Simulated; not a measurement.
# From PBE to G0W0: GaS/GaS (GaSe type bilayer)

Aim: the quasiparticle gap of GaS/GaS (GaSe type bilayer), starting from PBE.

Calculated with an electronic-structure code; PBE, then G0W0 on it, plane waves, PAW.

### Step 1. Starting point

The cell holds 8 atoms: 4 Ga and 4 S. Cell: a = 3.593 Å, b = 3.593 Å, c = 47.900 Å, α = 90.0°, β = 90.0°, γ = 120.0°. Regions: layer 1 (GaS), 4 atoms (2 Ga and 2 S); layer 2 (GaS), 4 atoms (2 Ga and 2 S). Vacuum lies along c.

The structure was relaxed with PBE-D3(BJ). The runs that relaxed it are not among those shown. The Coulomb interaction is cut off across the vacuum.

### Step 2. The PBE band structure

Levels along a band path and on the mesh show where this functional puts the band edges.

This step: DFT, PBE, plane waves, PAW; PAW set soft_1.

File input.yaml:

```yaml
crystal:
  lattice:
    - [3.5934401133, 0.0, 0.0]
    - [-1.7967200567, 3.1120104251, 0.0]
    - [0.0, 0.0, 47.9]
  atoms:
    - { symbol: Ga, position: [0.3333333333, 0.6666666667, 0.4452408482] }
    - { symbol: Ga, position: [0.3333333333, 0.6666666667, 0.3941073508] }
    - { symbol: S, position: [0.6666666667, 0.3333333333, 0.4679390523] }
    - { symbol: S, position: [0.6666666667, 0.3333333333, 0.3713227471] }
    - { symbol: Ga, position: [0.0, 0.0, 0.6058921626] }
    - { symbol: Ga, position: [0.0, 0.0, 0.5547562078] }
    - { symbol: S, position: [0.3333333333, 0.6666666667, 0.6286772529] }
    - { symbol: S, position: [0.3333333333, 0.6666666667, 0.5320696452] }
  periodic: [true, true, false]
kpoints:
  mp_grid: { grid: [6, 6, 1] }
  band_path:
    path:
      - [0, 0, 0]
      - [0.5, 0, 0]
      - [0.3333333333333, 0.3333333333333, 0]
      - [0, 0, 0]
    npoints: 10
hamiltonian:
  xc: pbe
  pseudopotentials: { kind: paw, paw: { folder: soft_1 } }
scf:
  occupations: { method: fermi_dirac, width: 0.02 }
  n_extra_bands: 6
output:
  eigenvalues: true
  write_density: true
  write_potential: true
  elf: true
  volumetric_format: npy
```

On the command line:

```
> dft run input.yaml --threads 4 --pin off --max-ram 17510MiB --backend cpu --events-out ev --progress --plain --runs-dir out
```

Numbers of over 12 decimals in the logs are rounded to 6 here.

Output:

```text
scf.n_extra_bands = 6 over 38 filled bands (N_el = 76.0): the run solves 44 bands
Engine: dft, aarch64-unknown-linux-gnu
Pseudopotentials: kind: paw
Pseudopotential: Ga, paw, valence charge 13, recommended cutoff 420 eV (normal), soft_1/Ga.paw
Pseudopotential: S, paw, valence charge 6, recommended cutoff 420 eV (normal), soft_1/S.paw
Functional definition: PBE
  parameter kappa = 0.804
  parameter beta = 0.066725
  exchange = pbe_x(kappa = kappa, mu = beta*pi^2/3)
  correlation = pbe_c(beta = beta)
Crystal: 8 atoms, lattice volume = 535.657 Å³
Basis set: ecut = 420 eV, 10277 PW (Γ)
Bands: 44, of which v1, the nominal top of the filled ones, is band 38 counted from 1 (37 counted from 0)
Symmetry: 6 space group operations
Space group: P3m1 (ITA 156), of the structure as read, at distance tolerance 8.1e-5 Å
k-points: 7 of 36 (time reversal used)
Non-local potential: Ga, projectors of the file, l = 0: 2, l = 1: 2, l = 2: 3, l = 3: 1
Non-local potential: S, projectors of the file, l = 0: 2, l = 1: 2, l = 2: 1
PAW form: soft (Blöchl's): semilocal exchange-correlation on the pseudo side does not see the compensation charge
PAW one-centre angular grid: Ga, 590 points (default); XC on 64 Gauss nodes
PAW one-centre angular grid: S, 110 points (default); XC on 64 Gauss nodes
Initial density: superposition of atomic densities (neutral atoms: chi_scale 0, normalization atom)
Initial wavefunctions: pseudopotential atomic-orbital guess
Functional: x = pbe(κ = 0.804, μ = 0.219515), c = pbe(β = 0.066725)
SCF iter   1: F=—  HF=-18746.399426 eV  |F-HF|=—  |Δ(HF+E_count)|=         —  Δρ=2.50e-2  dr2=3.81e0  ethr=3.10e-3  ⟨swp⟩=12.7  Hψ=1860  notcnv=0
preconditioner: auto → Resta (q_TF=auto, 1.970 Å⁻¹)  ε∞=2.1  [insulator: Δε(μ)=2.344 eV  Ē_g=13.324 eV  σ=0.020 eV  W_gap=1.00  n_scr=30 (ndim 8)  ℏωp=14.0 eV  f_vac=0.666  D(μ)=0.00/eV (n_scr^D=0)  ε∞_Penn≈2.1  vacuum switching on, ρ_ref=1.3e-2 e/Å³]
SCF iter   2: F=—  HF=-18745.588469 eV  |F-HF|=—  |Δ(HF+E_count)|=   8.11e-1  Δρ=1.31e-2  dr2=7.33e-1  ethr=3.10e-3  ⟨swp⟩=4.7  Hψ=797  notcnv=0  defer=14
SCF iter   3: F=—  HF=-18745.535925 eV  |F-HF|=—  |Δ(HF+E_count)|=   5.25e-2  Δρ=5.72e-3  dr2=1.58e-1  ethr=9.64e-4  ⟨swp⟩=4.6  Hψ=711  notcnv=0  defer=14
SCF iter   4: F=—  HF=-18745.527851 eV  |F-HF|=—  |Δ(HF+E_count)|=   8.07e-3  Δρ=1.59e-3  dr2=8.85e-3  ethr=2.09e-4  ⟨swp⟩=3.6  Hψ=710  notcnv=0  defer=14
SCF iter   5: F=—  HF=-18745.528765 eV  |F-HF|=—  |Δ(HF+E_count)|=   9.13e-4  Δρ=4.60e-4  dr2=2.55e-3  ethr=1.16e-5  ⟨swp⟩=3.0  Hψ=795  notcnv=0  defer=14
SCF iter   6: F=—  HF=-18745.528164 eV  |F-HF|=—  |Δ(HF+E_count)|=   6.00e-4  Δρ=1.97e-4  dr2=5.13e-4  ethr=3.36e-6  ⟨swp⟩=2.6  Hψ=631  notcnv=0  defer=14
SCF iter   7: F=—  HF=-18745.528209 eV  |F-HF|=—  |Δ(HF+E_count)|=   4.47e-5  Δρ=1.01e-4  dr2=1.24e-4  ethr=6.75e-7  ⟨swp⟩=3.6  Hψ=625  notcnv=0  defer=14
SCF iter   8: F=—  HF=-18745.528251 eV  |F-HF|=—  |Δ(HF+E_count)|=   4.19e-5  Δρ=4.18e-5  dr2=1.95e-5  ethr=1.63e-7  ⟨swp⟩=2.7  Hψ=502  notcnv=0  defer=14
SCF iter   9: F=—  HF=-18745.528364 eV  |F-HF|=—  |Δ(HF+E_count)|=   1.13e-4  Δρ=2.17e-5  dr2=2.67e-5  ethr=2.57e-8  ⟨swp⟩=2.4  Hψ=579  notcnv=0  defer=14
SCF iter  10: F=—  HF=-18745.528361 eV  |F-HF|=—  |Δ(HF+E_count)|=   2.41e-6  Δρ=4.36e-6  dr2=2.00e-7  ethr=2.57e-8  ⟨swp⟩=2.0  Hψ=351  notcnv=0  defer=14
SCF iter  11: F=-18745.528361 eV  HF=-18745.528361 eV  |F-HF|=3.20e-8  |Δ(HF+E_count)|=   1.93e-8  Δρ=1.64e-6  dr2=3.82e-8  ethr=1.32e-10  ⟨swp⟩=16.3  Hψ=1388  notcnv=0
SCF 1 converged in 11 iterations: F = -18745.528361 eV  dr2 = 3.82e-8
  greatest PAW one-centre occupation: 0.995 electrons in one spin orbital (limit 2), on the Ga atom at site 1 (counted from 0), in its partial waves of l = 2
NSCF: frozen V_eff on 31 k-points
WARN: The output density's exchange-correlation potential varies sharply where the density is thin. Do not read a vacuum level from v_tot or v_xc, or from such a field of the output density. On a cell that repeats whose density bears no net charge and no dipole along the vacuum's axis use v_es (v_loc + v_h of the components); under efield.dipole_correction with no amplitude use v_es + v_field, which holds any externa [...]
SCF converged after 11 iterations
Free energy (F): -18745.528361 eV
Harris-Foulkes:  -18745.528361 eV  (|F-HF|=3.20e-8)
Internal energy: -18745.528361 eV  (E = F + TS)
E sigma→0 (E₀):  -18745.528361 eV
Fermi energy:    -4.910313 eV
--- Per-component energies (eV) ---
  E_band       = -1219.091847
  E_kinetic    = 867.845450
  E_local      = -340301.957474  (includes V_loc(G=0)·N_el)
  E_nonlocal   = -233.489368
  E_hartree    = 170334.157550
  E_xc         = -607.605285
  E_vxc        = -552.844219  (∫ρ·V_xc dr)
  E_paw        = -10400.399727  (= ΣΔE_a)
  E_vpaw       = -1666.961098  (= ΣTr[D̂ρ^β])
  E_aug_tail   = -0.000846  (compensation charges beyond the density's cutoff)
  E_ewald      = 161595.921338
  E_smearing   = -0.000000  (= −TS)
  E_closure    = 0.000000  (closes the sum)
  Σ components = -18745.528361   (vs F -18745.528361, Δ=0.00e0)
--- Band table (eV; the first three rows and the last of 7) ---
  k-point 0: bands = [... 34 lower, -6.9854, -6.9854, -6.6818, -5.9588, -3.7870, -3.4098, -2.6596, -2.5853, ... 2 higher]
  k-point 1: bands = [... 34 lower, -7.3772, -7.3245, -6.4452, -5.9875, -2.7804, -2.6629, -2.3795, -2.3100, ... 2 higher]
  k-point 2: bands = [... 34 lower, -7.9634, -7.8926, -6.7739, -6.6393, -3.6159, -3.3995, -3.1041, -2.9720, ... 2 higher]
  k-point 6: bands = [... 34 lower, -7.9209, -7.8506, -7.6236, -7.5291, -3.5627, -3.5065, -2.3891, -2.3828, ... 2 higher]
```

It took 29 s on 4 threads of Arm Neoverse N1, shared host; peak memory 1.1 GiB; 1.9 min of CPU time.

This step gave:

* filled bands: 38
* gap: 2.074 eV
* valence top at: k = (0.100, 0.000, 0.000)
* conduction bottom at: M
* least direct gap: 2.172 eV
* cell height: 47.9 Å
* thickness between outer atoms: 12.33 Å
* ionisation potential (top face): 5.938 eV
* electron affinity (top face): 3.864 eV

Over mesh and path the gap is 2.074 eV, from k = (0.100, 0.000, 0.000) to k = (0.500, 0.000, 0.000). The least direct gap found is 2.172 eV, at k = Γ. On the 6×6×1 mesh alone the same run gives 2.102 eV, so that mesh misses an edge of PBE: 2.102 − 2.074 = +0.028 eV. The program's warnings for this run: xc potential rough in thin density.

Electronic bands along the path, in eV, zero at the top of the highest nominally filled band:

| point | band 35 | band 36 | band 37 | band 38 | band 39 | band 40 | band 41 | band 42 |
| --- | --- | --- | --- | --- | --- | --- | --- | --- |
| Γ | -1.05 | -1.05 | -0.75 | -0.03 | 2.14 | 2.52 | 3.27 | 3.35 |
| halfway | -1.76 | -1.69 | -0.55 | -0.29 | 2.81 | 2.96 | 3.18 | 3.28 |
| M | -2.21 | -2.12 | -1.57 | -1.45 | 2.07 | 2.17 | 2.45 | 2.57 |
| halfway | -2.13 | -1.95 | -1.52 | -1.48 | 2.60 | 2.65 | 3.10 | 3.27 |
| K | -1.99 | -1.92 | -1.69 | -1.60 | 2.37 | 2.42 | 3.54 | 3.55 |
| halfway | -2.30 | -2.17 | -0.56 | -0.41 | 3.37 | 3.44 | 3.59 | 3.71 |
| Γ | -1.05 | -1.05 | -0.75 | -0.03 | 2.14 | 2.52 | 3.27 | 3.35 |

ELF in the ca plane at fractional y = 0.667, with atoms of Ga and S within 0.2 Å of it. It is the smooth field of the valence electrons, not physical close to the nuclei.

Ten even steps from '0' (0.00) to '9' (0.91), each cell a mean:
```
00000000000000002467777531111125777752001233
00000000000000012577887531000125778762000112
00000000000000001356776432222224677641013555
00000000000000000123453223465322344310168998
00000000000000000001222112475211222100499857
00000000000000000000121001474100121000699402
00000000000000000000121001475200121000599614
00000000000000000012332223475322233200289989
00000000000000000235665322344323566530036787
```
Columns run along c (16.0 Å, from fractional 0.22 to 0.55 of the cell), rows up along a (3.6 Å). Atoms in or near the plane, at fractional coordinates: Ga at (0.45, 0.33), Ga at (0.39, 0.33), S at (0.53, 0.33).

Valence density in the ca plane at fractional y = 0.667, with atoms of Ga and S within 0.2 Å of it. It is the smooth field of the valence electrons, not physical close to the nuclei.

Ten steps, logarithmic in the rise over the least value, from '0' (0 e/Å³) to '9' (33 e/Å³), each cell a mean:
```
00000000000000000000111100000001111100000001
00000000000000000001111100000001111100000000
00000000000000000000111100000001111000000011
00000000000000000000011111100111110000001222
00000000000000000000012553111355310000012333
00000000000000000000014996212599510000013212
00000000000000000000013785212488410000012322
00000000000000000000011232111233210000011222
00000000000000000000111110000011111000000111
```
Columns run along c (16.0 Å, from fractional 0.22 to 0.55 of the cell), rows up along a (3.6 Å). Atoms in or near the plane, at fractional coordinates: Ga at (0.45, 0.33), Ga at (0.39, 0.33), S at (0.53, 0.33).

### Step 3. The quasiparticle correction

G0W0 replaces the xc potential by a self-energy built once from the orbitals of the start. Levels are corrected in the window of bands that the input names, at points of the mesh.

This step: G0W0 on PBE, plane waves, PAW; PAW set soft_1.

input.yaml, the sections that differ from step 2:

```yaml
kpoints:
  mp_grid: { grid: [6, 6, 1] }
scf:
  occupations: { method: fixed }
  convergence: { dr2_threshold: 1.0e-10 }
gw:
  n_empty_bands: 496
  ecut_chi: 55.0
  qp_bands: [v2, c2]
  qp_kpoints: band_edges
  screening: { model: contour_deformation }
# crystal, hamiltonian: as in step 2
# output: removed
```

Output:

```text
[...]
Crystal: 8 atoms, lattice volume = 535.657 Å³
Basis set: ecut = 420 eV, 10277 PW (Γ)
Bands: 46, of which v1, the nominal top of the filled ones, is band 38 counted from 1 (37 counted from 0)
Symmetry: 6 space group operations
[...]
k-points: 7 of 36 (time reversal used)
[...]
SCF iter   1: F=—  HF=-18746.394880 eV  |F-HF|=—  |Δ(HF+E_count)|=         —  Δρ=2.49e-2  dr2=3.77e0  ethr=3.10e-3  ⟨swp⟩=6.7  Hψ=1456  notcnv=0  defer=39
[...]
SCF iter  15: F=-18745.528361 eV  HF=-18745.528361 eV  |F-HF|=1.71e-10  |Δ(HF+E_count)|=  1.64e-10  Δρ=4.00e-8  dr2=1.57e-11  ethr=1.00e-12  ⟨swp⟩=3.9  Hψ=875  notcnv=0
SCF 1 converged in 15 iterations: F = -18745.528361 eV  dr2 = 1.57e-11
[...]
NSCF: frozen V_eff on 7 k-points
G₀W₀ screening: q 1/7
[... further progress lines ...]
SCF converged after 15 iterations
Free energy (F): -18745.528361 eV
[...]
Internal energy: -18745.528361 eV  (E = F + TS)
E sigma→0 (E₀):  -18745.528361 eV
Fermi energy:    -5.958820 eV
[...]
--- Band table (eV; the first three rows and the last of 7) ---
  k-point 0: bands = [... 34 lower, -6.9854, -6.9854, -6.6818, -5.9588, -3.7870, -3.4098, -2.6596, -2.5853, ... 4 higher]
  k-point 1: bands = [... 34 lower, -7.3772, -7.3245, -6.4452, -5.9875, -2.7804, -2.6630, -2.3796, -2.3100, ... 4 higher]
  k-point 2: bands = [... 34 lower, -7.9634, -7.8926, -6.7739, -6.6393, -3.6159, -3.3995, -3.1041, -2.9720, ... 4 higher]
  k-point 6: bands = [... 34 lower, -7.9209, -7.8506, -7.6236, -7.5291, -3.5627, -3.5065, -2.3891, -2.3828, ... 4 higher]
  ° read free of the cell's end (the report's vacuum.weakly_bound_levels)
--- G₀W₀: contour deformation, 6 samples at zero and on the imaginary axis and 2 off it, 36 q-points, 496 empty bands' worth ---
  eigenvalues of the whole cell's RPA ε∞ on this k-mesh (on a slab, of 1 + 4πα/V) = 1.2578, 2.9203, 2.9203; static W/v taken at q = 0 is 0.475719
  gw.qp_kpoints: band_edges: 6 of 7 stored k-points solved, in 1 pass; an edge of the gap read off the rows below is read off those points alone
    valence top: of the k-points left out ik 5 came nearest to being solved in a further pass, in band 38 (counted from 1, as in the quasiparticle table): it holds the edge there only if its correction is more favourable than any solved in that band by at least 1.156 eV; those differ by 0.152 eV
    conduction bottom: of the k-points left out ik 5 came nearest to being solved in a further pass, in band 39 (counted from 1, as in the quasiparticle table): it holds the edge there only if its correction is more favourable than any solved in that band by at least 0.565 eV; those differ by 0.564 eV
    ik  band        ε_KS         Σx   Σc(E_QP)       V_xc       Z   E_QP_lin       E_QP  E_QP is
     0    37     -6.6818   -16.3413     1.8096   -13.9172  0.7592    -7.3031    -7.2963  root
     0    38     -5.9588   -16.8389     1.5965   -14.7832  0.7656    -6.4210    -6.4181  root
     0    39     -3.7870   -10.2695    -3.3800   -14.5068  0.7881    -2.9202    -2.9298  root
     0    40     -3.4098   -10.4663    -3.4511   -14.8449  0.7825    -2.4699    -2.4823  root
     1    37     -6.4452   -16.5698     1.7809   -14.2121  0.7622    -7.0274    -7.0220  root
     1    38     -5.9875   -17.1330     1.6961   -14.9581  0.7647    -6.4696    -6.4663  root
     1    39     -2.7804   -10.5680    -3.5988   -15.1500  0.7763    -1.7813    -1.7972  root
     1    40     -2.6630   -10.3522    -3.6392   -14.9878  0.7753    -1.6495    -1.6667  root
     2    37     -6.7739   -16.6579     1.8177   -14.2751  0.7604    -7.3444    -7.3390  root
     2    38     -6.6393   -16.7375     1.7696   -14.4284  0.7621    -7.1834    -7.1788  root
     2    39     -3.6159    -7.6430    -3.3991   -11.5683  0.7917    -3.0860    -3.0897  root
     2    40     -3.3995    -8.0087    -3.4165   -12.0164  0.7873    -2.8031    -2.8082  root
     3    37     -7.5018   -16.0920     1.9180   -13.5445  0.7560    -8.1392    -8.1313  root
     3    38     -7.3851   -16.1065     1.8693   -13.6260  0.7582    -8.0036    -7.9963  root
     3    39     -3.8572    -8.2910    -3.2678   -12.0626  0.7900    -3.3501    -3.3534  root
     3    40     -3.7629    -8.6175    -3.2806   -12.4995  0.7886    -3.1567    -3.1615  root
     4    37     -6.4868   -16.8218     1.7826   -14.4902  0.7624    -7.0407    -7.0359  root
     4    38     -6.3429   -17.0921     1.7841   -14.7960  0.7627    -6.8589    -6.8549  root
     4    39     -2.5570    -8.1644    -3.5667   -12.3645  0.7801    -1.9167    -1.9236  root
     4    40     -2.4878    -8.3010    -3.5889   -12.5429  0.7779    -1.8272    -1.8349  root
     6    37     -7.6236   -15.8717     1.8044   -13.4309  0.7625    -8.2675    -8.2600  root
     6    38     -7.5291   -16.4498     1.9527   -13.8951  0.7587    -8.1378    -8.1311  root
     6    39     -3.5627    -7.3657    -3.2705   -11.0550  0.7885    -3.1415    -3.1439  root
     6    40     -3.5065    -7.4342    -3.2758   -11.1301  0.7877    -3.0839    -3.0864  root
```

It took 19 min on 4 threads; peak memory 6.9 GiB.

This step gave:

| Item | Value |
| --- | --- |
| bands summed | 534 |
| plane waves in the screening matrix | 489 |
| q-points in the mesh | 36 |
| G0W0 gap over the corrected points | 3.065 eV |
| k of the valence top | 0, 0, 0 |
| k of the conduction bottom | 0, -0.5, 0 |
| starting gap on the mesh | 2.102 eV |
| Z at the valence top | 0.7656 |
| Z at the conduction bottom | 0.7900 |
| least direct G0W0 gap over the corrected points | 3.488 eV |

Over 6 of 7 irreducible mesh points the G0W0 gap is 3.065 eV, from k = Γ to k = (0.000, -0.500, 0.000). The PBE gap of this run on the mesh is 2.102 eV. The two states that bound the G0W0 gap lie that far apart at the start, so the correction of the gap is 3.065 − 2.102 = +0.963 eV.

Labels follow the order of the start: v1 is the top filled band, c1 the lowest empty one; levels that stay degenerate share a row, the window can cut a multiplet, doubted levels are not marked in this list, bands outside the window were not corrected, and the list may be a part of the corrected levels. Levels before and after the correction, in eV, zero at the valence-band top of each column:

|  | conduction bottom | valence top |
| --- | --- | --- |
| Kohn-Sham | 2.10 | 0.00 |
| G0W0 | 3.06 | 0.00 |

|  | level | occupation | energy (eV) |
| --- | --- | --- | --- |
| Kohn-Sham | Γ v2 | 2 | -0.723 |
| Kohn-Sham | Γ v1 | 2 | 0.000 |
| Kohn-Sham | Γ c1 | 0 | 2.172 |
| Kohn-Sham | Γ c2 | 0 | 2.549 |
| Kohn-Sham | (0 -0.5 0) v2 | 2 | -1.543 |
| Kohn-Sham | (0 -0.5 0) v1 | 2 | -1.426 |
| Kohn-Sham | (0 -0.5 0) c1 | 0 | 2.102 |
| Kohn-Sham | (0 -0.5 0) c2 | 0 | 2.196 |
| G0W0 | Γ v2 | 2 | -0.878 |
| G0W0 | Γ v1 | 2 | 0.000 |
| G0W0 | Γ c1 | 0 | 3.488 |
| G0W0 | Γ c2 | 0 | 3.936 |
| G0W0 | (0 -0.5 0) v2 | 2 | -1.713 |
| G0W0 | (0 -0.5 0) v1 | 2 | -1.578 |
| G0W0 | (0 -0.5 0) c1 | 0 | 3.065 |
| G0W0 | (0 -0.5 0) c2 | 0 | 3.257 |

The parts of the quasiparticle energy for the two states that bound the G0W0 gap, in eV on the run's own scale (QP = start + Σx + Σc − Vxc, with Σc at the quasiparticle energy):

```
             edge                       k  band   start       Σx      Σc      Vxc      Z      QP
      valence top                       Γ    38  −5.959  −16.839   1.597  −14.783  0.766  −6.418
conduction bottom  (0.000, -0.500, 0.000)    39  −3.857   −8.291  −3.268  −12.063  0.790  −3.353
```

(Continued in part 2 of 2.)

[Paths, hosts, dates, memory and timing lines, banners, echoed tables and standing remarks are left out of the program output.]

[Logs are printed without paths, hosts, clocks, repeated set-up lines and the standing remarks that a program may print on its own settings, such as how far it seeks lower states.]

[Runs of the session that timed out or met a known fault of the program may be left out.]

[Cells called generated may have been cut or substituted from an entry of the Crystallography Open Database or the Materials Project.]

[Hosts, paths, dates, database ids (printed as entryN), source tags and the programs' standing remarks are cut or masked in the printed files.]
